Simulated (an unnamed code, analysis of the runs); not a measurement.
# linear Pd-S chain: one bond drawn out, part 4 of 4

Aim: how does the conductance of a linear Pd-S chain fall as one bond is opened?

unnamed code; DFT PBE, plane waves, PAW; relaxation of a chain's period (the session's first sound run).

So far, conductance of the junction (G₀): step 4 (the open system, stretch of the bond -0.2 Å) 2.12; step 8 (stretch of the bond 1.2 Å) 0.350; step 9 (stretch of the bond 1.8 Å) 0.0613; step 11 (stretch of the bond 2.5 Å) 0.00725; step 12 (stretch of the bond 3.3 Å) 7.0e-4.

### Step 13. Transmission, stretch of the bond 4.2 Å

Level of this step: DFT PBE, plane waves, PAW; transmission of a junction in a chain (unnamed code).

The bond is now opened by 4.2 Å, the other bonds kept.

The cell differs from the one that the last finished run ended in (c 29.033 → 29.933 Å).

Input file input.yaml:

```yaml
crystal:
  lattice:
    - [7.5, 0.0, 0.0]
    - [0.0, 7.5, 0.0]
    - [0.0, 0.0, 29.9325840998]
  atoms:
    - { symbol: Pd, position: [0.5, 0.5, 0.0] }
    - { symbol: S, position: [0.5, 0.5, 0.07164039] }
    - { symbol: Pd, position: [0.5, 0.5, 0.143280781] }
    - { symbol: S, position: [0.5, 0.5, 0.214921171] }
    - { symbol: Pd, position: [0.5, 0.5, 0.286561561] }
    - { symbol: S, position: [0.5, 0.5, 0.358201952] }
    - { symbol: Pd, position: [0.5, 0.5, 0.570157658] }
    - { symbol: S, position: [0.5, 0.5, 0.641798048] }
    - { symbol: Pd, position: [0.5, 0.5, 0.713438439] }
    - { symbol: S, position: [0.5, 0.5, 0.785078829] }
    - { symbol: Pd, position: [0.5, 0.5, 0.856719219] }
    - { symbol: S, position: [0.5, 0.5, 0.92835961] }
kpoints:
  mp_grid: { grid: [1, 1, 5] }
scf:
  occupations: { method: fermi_dirac, width: 0.05 }
hamiltonian:
  xc: pbe
output:
  transmission:
    e_range: [-2, 2]
    de: 0.035
    kmesh: [1, 1]
    reduced_basis: true
    leads: [[10, 0]]
  dos: { projected: true, e_range: [-4, 3] }
  write_potential: true
  write_density: true
  volumetric_format: npy
```

Command:

```
> dft run input.yaml --threads 4 --pin off --max-ram 8192MiB --backend cpu --events-out ev --progress --plain --runs-dir out
```

Numbers of over 12 decimals in the logs are rounded to 6 here.

Log:

```text
[...]
Crystal: 12 atoms, lattice volume = 1683.708 Å³
Basis set: ecut = 420 eV, 32909 PW (Γ)
Bands: 87, of which v1, the nominal top of the filled ones, is band 72 counted from 1 (71 counted from 0)
Symmetry: 8 space group operations
[...]
k-points: 3 of 5 (time reversal used)
[...]
basis      : 497 plane waves across, 38 finite elements along
  points     : 1, standing for a mesh of 1 x 1
[...]
filled         : 83.7 meV over the level at which it is neutral
    channels       : 2.000000e0 a spin
[...]
junction   : crystal 0 to crystal 0, 1.77 to 27.41 Å
    transmission   : 4.555758e-5 a spin
[...]
conductance    : 6.8033e9 S/m² at 300 K (6.8670e9 on every other energy)
[...]
resistance     : 1.4698e2 Ω µm² beyond half of each lead's own
[key lines of the parts left out:]
SCF converged after 15 iterations
Free energy (F): -47238.956504 eV
Fermi energy:    -3.719114 eV
```

The job ended after 43 s (4 threads of Intel Xeon Platinum 8488C (Sapphire Rapids), shared host; peak memory 2.3 GiB).

The transmission, one spin by energy, zero at the Fermi level:

```csv
energy (eV),"transmission, one spin"
-2.000,0
-1.790,0
-1.615,2.6e-5
-1.405,2.9e-5
-1.195,2.8e-5
-0.985,2.3e-5
-0.810,1.8e-5
-0.600,1.6e-5
-0.390,4.6e-5
-0.250,6.0e-4
-0.215,5.4e-4
-0.005,4.6e-5
0.205,4.3e-5
0.415,3.4e-5
0.590,2.8e-5
0.800,2.4e-5
1.010,1.9e-6
1.185,0
1.395,0
1.605,0
1.815,0
```

The conductance is 4.9e-5 G₀, with 2 channels a spin open in the lead. The conductance is 0.071 times that of the last run that gave one. The lead's Hamiltonian steps by 87.0 meV, which the program calls too much for a lead. The largest term of the program's error estimate is 125 %.

### Step 14. Side by side

Times are for 4 threads of Intel Xeon Platinum 8488C (Sapphire Rapids), shared host. Results by setting:

```csv
no.,stretch of the bond (Å),conductance at 300 K (G₀),time,memory (GiB)
1,-0.2,2.119,34 s,2.0
2,0.3,1.977,28 s,2.0
3,0.7,1.201,33 s,2.0
4,1.2,0.3497,39 s,2.1
5,1.8,0.06129,41 s,2.1
6,2.5,0.007250,35 s,2.1
7,3.3,6.96e-4,40 s,2.2
8,4.2,4.94e-5,43 s,2.3
```

The runs together. Transmission against energy, zero at the Fermi level:

```csv
energy (eV),-0.2,0.3,1.2,1.8,3.3,4.2
-2.000,0,0,0,0,0,0
-1.790,0,0,0,0,0,0
-1.615,2.33,1.56,0.163,0.0302,3.7e-4,2.6e-5
-1.405,2.72,2.26,0.220,0.0363,4.2e-4,2.9e-5
-1.195,2.73,2.37,0.231,0.0380,4.1e-4,2.8e-5
-0.985,2.71,2.41,0.229,0.0365,3.5e-4,2.3e-5
-0.810,2.69,2.43,0.235,0.0356,3.0e-4,1.8e-5
-0.600,2.66,2.47,0.279,0.0394,2.9e-4,1.6e-5
-0.390,2.63,2.52,0.379,0.0523,4.1e-4,4.6e-5
-0.215,2.69,2.62,0.479,0.0571,0.00317,5.4e-4
-0.075,2.85,2.80,0.354,0.0611,6.5e-4,4.3e-5
-0.005,1.96,1.85,0.350,0.0618,6.8e-4,4.6e-5
0.205,1.95,1.83,0.296,0.0521,6.1e-4,4.3e-5
0.415,1.92,1.75,0.223,0.0365,4.6e-4,3.4e-5
0.590,1.88,1.65,0.173,0.0271,3.6e-4,2.8e-5
0.800,1.80,1.49,0.120,0.0213,3.1e-4,2.4e-5
1.010,1.53,1.13,0.0310,0.00112,1.9e-5,1.9e-6
1.185,0,0,0,0,0,0
1.395,0,0,0,0,0,0
1.605,0,0,0,0,0,0
1.815,0,0,0,0,0,0
```

### Step 15. The trend

This step: exponential fit of the tunnelling conductance (analysis of the runs above).

A straight line through the logarithm tests for exponential decay.

Conductance of the junction against stretch of one bond:

```csv
stretch of one bond (Å),conductance of the junction (G₀)
1.800,0.0613
2.500,0.00725
3.300,7.0e-4
4.200,4.9e-5
```

Least-squares line through the logarithm of the conductance of the junction (ln values against stretch of one bond). The fit:

```csv
slope,intercept,r.m.s. residual,points
-2.963,2.515,0.02297,4
```

By hand, from the two widest gaps: β = ln(7.0e-4 / 4.9e-5) / 0.9 Å = 2.94 per Å. With G ∝ exp(−2κd), κ = 1.469 Å⁻¹, and a flat barrier of ħ²κ²/2m = 3.81 eV·Å² × κ² = 8.23 eV would give it.

### Step 16. The same system on other settings

This step: DFT revPBE, plane waves, PAW; transmission of a junction in a chain; changed: hamiltonian.xc = "revpbe", scf.eigensolver.kind = "davidson", scf.n_extra_bands = 16 (unnamed code).

The atoms of the transmission run (1.2 Å) are kept and the input is varied, to see whether the result depends on it.

input.yaml, the sections that differ from step 13:

```yaml
crystal:
  lattice:
    - [7.5, 0.0, 0.0]
    - [0.0, 7.5, 0.0]
    - [0.0, 0.0, 26.9325840998]
  atoms:
    - { symbol: Pd, position: [0.5, 0.5, 0.0] }
    - { symbol: S, position: [0.5, 0.5, 0.079620359] }
    - { symbol: Pd, position: [0.5, 0.5, 0.159240718] }
    - { symbol: S, position: [0.5, 0.5, 0.238861076] }
    - { symbol: Pd, position: [0.5, 0.5, 0.318481435] }
    - { symbol: S, position: [0.5, 0.5, 0.398101794] }
    - { symbol: Pd, position: [0.5, 0.5, 0.522277847] }
    - { symbol: S, position: [0.5, 0.5, 0.601898206] }
    - { symbol: Pd, position: [0.5, 0.5, 0.681518565] }
    - { symbol: S, position: [0.5, 0.5, 0.761138924] }
    - { symbol: Pd, position: [0.5, 0.5, 0.840759282] }
    - { symbol: S, position: [0.5, 0.5, 0.920379641] }
scf:
  occupations: { method: fermi_dirac, width: 0.05 }
  eigensolver: { kind: davidson }
  n_extra_bands: 16
hamiltonian:
  xc: revpbe
# kpoints, output: as in step 13
```

Log:

```text
[...]
Crystal: 12 atoms, lattice volume = 1514.958 Å³
Basis set: ecut = 420 eV, 29643 PW (Γ)
Bands: 88, of which v1, the nominal top of the filled ones, is band 72 counted from 1 (71 counted from 0)
Symmetry: 8 space group operations
[...]
k-points: 3 of 5 (time reversal used)
[...]
SCF iter   1: F=—  HF=-47289.621927 eV  |F-HF|=—  |Δ(HF+E_count)|=         —  Δρ=8.73e-3  dr2=7.11e0  ethr=1.77e-3  ⟨swp⟩=18.7  Hψ=1296  notcnv=2
[...]
SCF iter  14: F=-47289.445687 eV  HF=-47289.445687 eV  |F-HF|=4.99e-8  |Δ(HF+E_count)|=   3.16e-8  Δρ=1.26e-6  dr2=4.80e-8  ethr=1.65e-10  ⟨swp⟩=3.0  Hψ=516  notcnv=0
SCF 1 converged in 14 iterations: F = -47289.445687 eV  dr2 = 4.80e-8
[...]
transmission: 34 of 204 steps passed
transmission: 68 of 204 steps passed
[...]
transmission: 204 of 204 steps passed
[...]
SCF converged after 14 iterations
Free energy (F): -47289.445687 eV
[...]
Internal energy: -47289.280368 eV  (E = F + TS)
E sigma→0 (E₀):  -47289.363028 eV
Entropy (-TS):   -0.165320 eV (-13.777 meV/atom)
Fermi energy:    -3.486977 eV
[...]
--- Band table (eV) ---
  k-point 0: bands = [... 68 lower, -3.9352, -3.7021, -3.6187, -3.5478, -3.3279, -3.3279, -2.9568, -2.9568, ... 12 higher]
  k-point 1: bands = [... 68 lower, -3.8956, -3.7141, -3.6120, -3.5491, -3.3702, -3.3702, -2.9258, -2.9258, ... 12 higher]
  k-point 2: bands = [... 68 lower, -3.8281, -3.7342, -3.6027, -3.5518, -3.4402, -3.4402, -2.8802, -2.8802, ... 12 higher]
--- Transmission ---
  basis      : 497 plane waves across, 34 finite elements along
  points     : 1, standing for a mesh of 1 x 1
[...]
filled         : 65.8 meV over the level at which it is neutral
    channels       : 2.000000e0 a spin
[...]
junction   : crystal 0 to crystal 0, 2.52 to 25.16 Å
    transmission   : 3.368021e-1 a spin
[...]
conductance    : 4.6419e13 S/m² at 300 K (4.6907e13 on every other energy)
[...]
resistance     : 1.8001e-2 Ω µm² beyond half of each lead's own
```

Wall time 42 s (4 threads); peak memory 2.3 GiB; 2.5 min of CPU time.

Numbers from this step:

```yaml
energy_at_zero_smearing: -47289.3630 eV
transmission_at_the_energy_nearest_the_fermi_level_one_spin: 0.3368
step_of_the_lead_s_hamiltonian: 84.9 meV
conductance_of_the_lead_as_this_run_defines_it: 2.050 G₀
conductance_of_the_junction: 0.3370 G₀
```

Transmission, one spin against energy, zero at the Fermi level:

energy (eV), transmission, one spin and a bar:
```
    -2.00      0.000 
    -1.90      0.000 
    -1.79      0.000 
    -1.69      0.129 ########
    -1.58      0.177 ###########
    -1.48      0.204 #############
    -1.37      0.217 ##############
    -1.23      0.224 ##############
    -1.12      0.224 ##############
    -1.02      0.223 ##############
    -0.92      0.223 ##############
    -0.81      0.229 ##############
    -0.70      0.244 ###############
    -0.60      0.272 #################
    -0.49      0.315 ####################
    -0.39      0.371 #######################
    -0.28      0.428 ###########################
    -0.18      0.475 ##############################
    -0.07      0.340 #####################
    -0.01      0.337 #####################
     0.07      0.325 #####################
     0.17      0.297 ###################
     0.28      0.262 #################
     0.38      0.227 ##############
     0.48      0.196 ############
     0.59      0.168 ###########
     0.69      0.142 #########
     0.80      0.115 #######
     0.91      0.079 #####
     1.01      0.022 #
     1.11      0.000 
     1.22      0.000 
     1.36      0.000 
     1.47      0.000 
     1.57      0.000 
     1.68      0.000 
     1.78      0.000 
     1.89      0.000 
     1.99      0.000
```

It took 42 s against 39 s for the run it varies, and the conductance is 0.337 G₀ against 0.350 G₀.

Side by side:

```csv
quantity,this run,the run it varies,difference
"transmission at the energy nearest the Fermi level, one spin",0.33680,0.35046,-0.0137
conductance of the lead as this run defines it (G₀),2.0499,2.0384,0.0115
conductance of the junction (G₀),0.33700,0.34969,-0.0127
```

### Step 17. A varied input

This step: DFT PBE, plane waves, PAW; transmission of a junction in a chain; changed: kpoints.mp_grid.grid = [1, 1, 4] (unnamed code).

The atoms of the transmission run (1.2 Å) are kept and the input is varied, to see whether the result depends on it.

input.yaml: that of step 16 with these lines changed.

```diff
@@ -19,9 +19,7 @@
 kpoints:
-  mp_grid: { grid: [1, 1, 5] }
+  mp_grid: { grid: [1, 1, 4] }
 scf:
   occupations: { method: fermi_dirac, width: 0.05 }
-  eigensolver: { kind: davidson }
-  n_extra_bands: 16
 hamiltonian:
-  xc: revpbe
+  xc: pbe
 output:
```

Log:

```text
[...]
Crystal: 12 atoms, lattice volume = 1514.958 Å³
Basis set: ecut = 420 eV, 29643 PW (Γ)
Bands: 87, of which v1, the nominal top of the filled ones, is band 72 counted from 1 (71 counted from 0)
Symmetry: 8 space group operations
[...]
k-points: 3 of 4 (time reversal used)
[...]
SCF iter   1: F=—  HF=-47239.682095 eV  |F-HF|=—  |Δ(HF+E_count)|=         —  Δρ=8.76e-3  dr2=6.65e0  ethr=1.77e-3  ⟨swp⟩=15.0  Hψ=1405  notcnv=0  defer=2
[...]
SCF iter  14: F=-47239.465126 eV  HF=-47239.465126 eV  |F-HF|=2.62e-8  |Δ(HF+E_count)|=   3.81e-9  Δρ=9.02e-7  dr2=2.93e-8  ethr=6.94e-11  ⟨swp⟩=18.3  Hψ=835  notcnv=0
SCF 1 converged in 14 iterations: F = -47239.465126 eV  dr2 = 2.93e-8
[...]
transmission: 34 of 204 steps passed
transmission: 68 of 204 steps passed
[...]
transmission: 204 of 204 steps passed
[...]
SCF converged after 14 iterations
Free energy (F): -47239.465126 eV
[...]
Internal energy: -47239.309322 eV  (E = F + TS)
E sigma→0 (E₀):  -47239.387224 eV
Entropy (-TS):   -0.155804 eV (-12.984 meV/atom)
Fermi energy:    -3.590310 eV
[...]
--- Band table (eV) ---
  k-point 0: bands = [... 68 lower, -4.0327, -3.8101, -3.7269, -3.6571, -3.4236, -3.4236, -3.0518, -3.0518, ... 11 higher]
  k-point 1: bands = [... 68 lower, -3.9739, -3.8269, -3.7179, -3.6591, -3.4858, -3.4858, -3.0071, -3.0071, ... 11 higher]
  k-point 2: bands = [... 68 lower, -3.9102, -3.8448, -3.7100, -3.6614, -3.5513, -3.5513, -2.9663, -2.9663, ... 11 higher]
--- Transmission ---
  basis      : 497 plane waves across, 34 finite elements along
  points     : 1, standing for a mesh of 1 x 1
[...]
filled         : 68.8 meV over the level at which it is neutral
    channels       : 2.000000e0 a spin
[...]
junction   : crystal 0 to crystal 0, 2.52 to 25.16 Å
    transmission   : 3.503566e-1 a spin
[...]
conductance    : 4.8153e13 S/m² at 300 K (4.8677e13 on every other energy)
[...]
resistance     : 1.7206e-2 Ω µm² beyond half of each lead's own
```

It took 37 s on 4 threads; peak memory 1.9 GiB.

Residual by cycle:

cycle, log10 residual and a bar from the least value:
```
        1        0.8 ###########################
        2        1.7 ##############################
        3        0.5 ##########################
        5       -1.4 ####################
        6       -2.1 ##################
        7       -2.7 ################
        8       -3.4 #############
        9       -4.0 ###########
       10       -4.5 ##########
       12       -5.9 #####
       13       -6.8 ##
       14       -7.5
```

The run finished with changed settings (kpoints.mp_grid.grid = [1, 1, 4]); it serves as a test.

### Step 18. What came out

| Property | Result |
| --- | --- |
| conductance, bond stretched by -0.2 Å | 2.12 G₀ |
| conductance, bond stretched by 0.3 Å | 1.98 G₀ |
| conductance, bond stretched by 0.7 Å | 1.20 G₀ |
| conductance, bond stretched by 1.2 Å | 0.350 G₀ |
| conductance, bond stretched by 1.8 Å | 0.0613 G₀ |
| conductance, bond stretched by 2.5 Å | 0.00725 G₀ |
| conductance, bond stretched by 3.3 Å | 7.0e-4 G₀ |
| conductance, bond stretched by 4.2 Å | 4.9e-5 G₀ |
| mean slope of −ln G over the 4 widest gaps | 2.96 per Å, one decade in 0.78 Å |

In words: The conductance falls from 2.12 G₀ to 4.9e-5 G₀ as the bond goes from -0.2 to 4.2 Å of stretch. If the last points tunnel through a flat barrier, the slope of 2.96 per Å, fitted over the 4 widest gaps, answers to an apparent barrier of 8.4 eV; this is no work function, since the chain's confinement and orbital character enter. The other bonds were kept at the relaxed length, so the jump to contact of a real chain is absent. Transport is coherent and elastic here: the atoms are frozen, so scattering by vibrations plays no part. In 9 runs the program finds the step of the lead's Hamiltonian too large, so longer leads may change the transmission. One term of the program's error estimate for a conductance, of a junction or of the perfect wire, reaches 125 % in this session. A junction with open d shells ran without spin, and none was tried there; atoms at the junction may want a moment. Conductances of a perfect chain off the multiples of half a G0 come from band edges within the thermal window; the square box also splits pairs of bands that an isolated chain keeps degenerate, which moves such edges.

[Logs are printed without paths, hosts, clocks, repeated set-up lines and the standing remarks that a program may print on its own settings, such as how far it seeks lower states.]

[Hosts, paths, dates, database ids (printed as entryN), source tags and the programs' standing remarks are cut or masked in the printed files.]
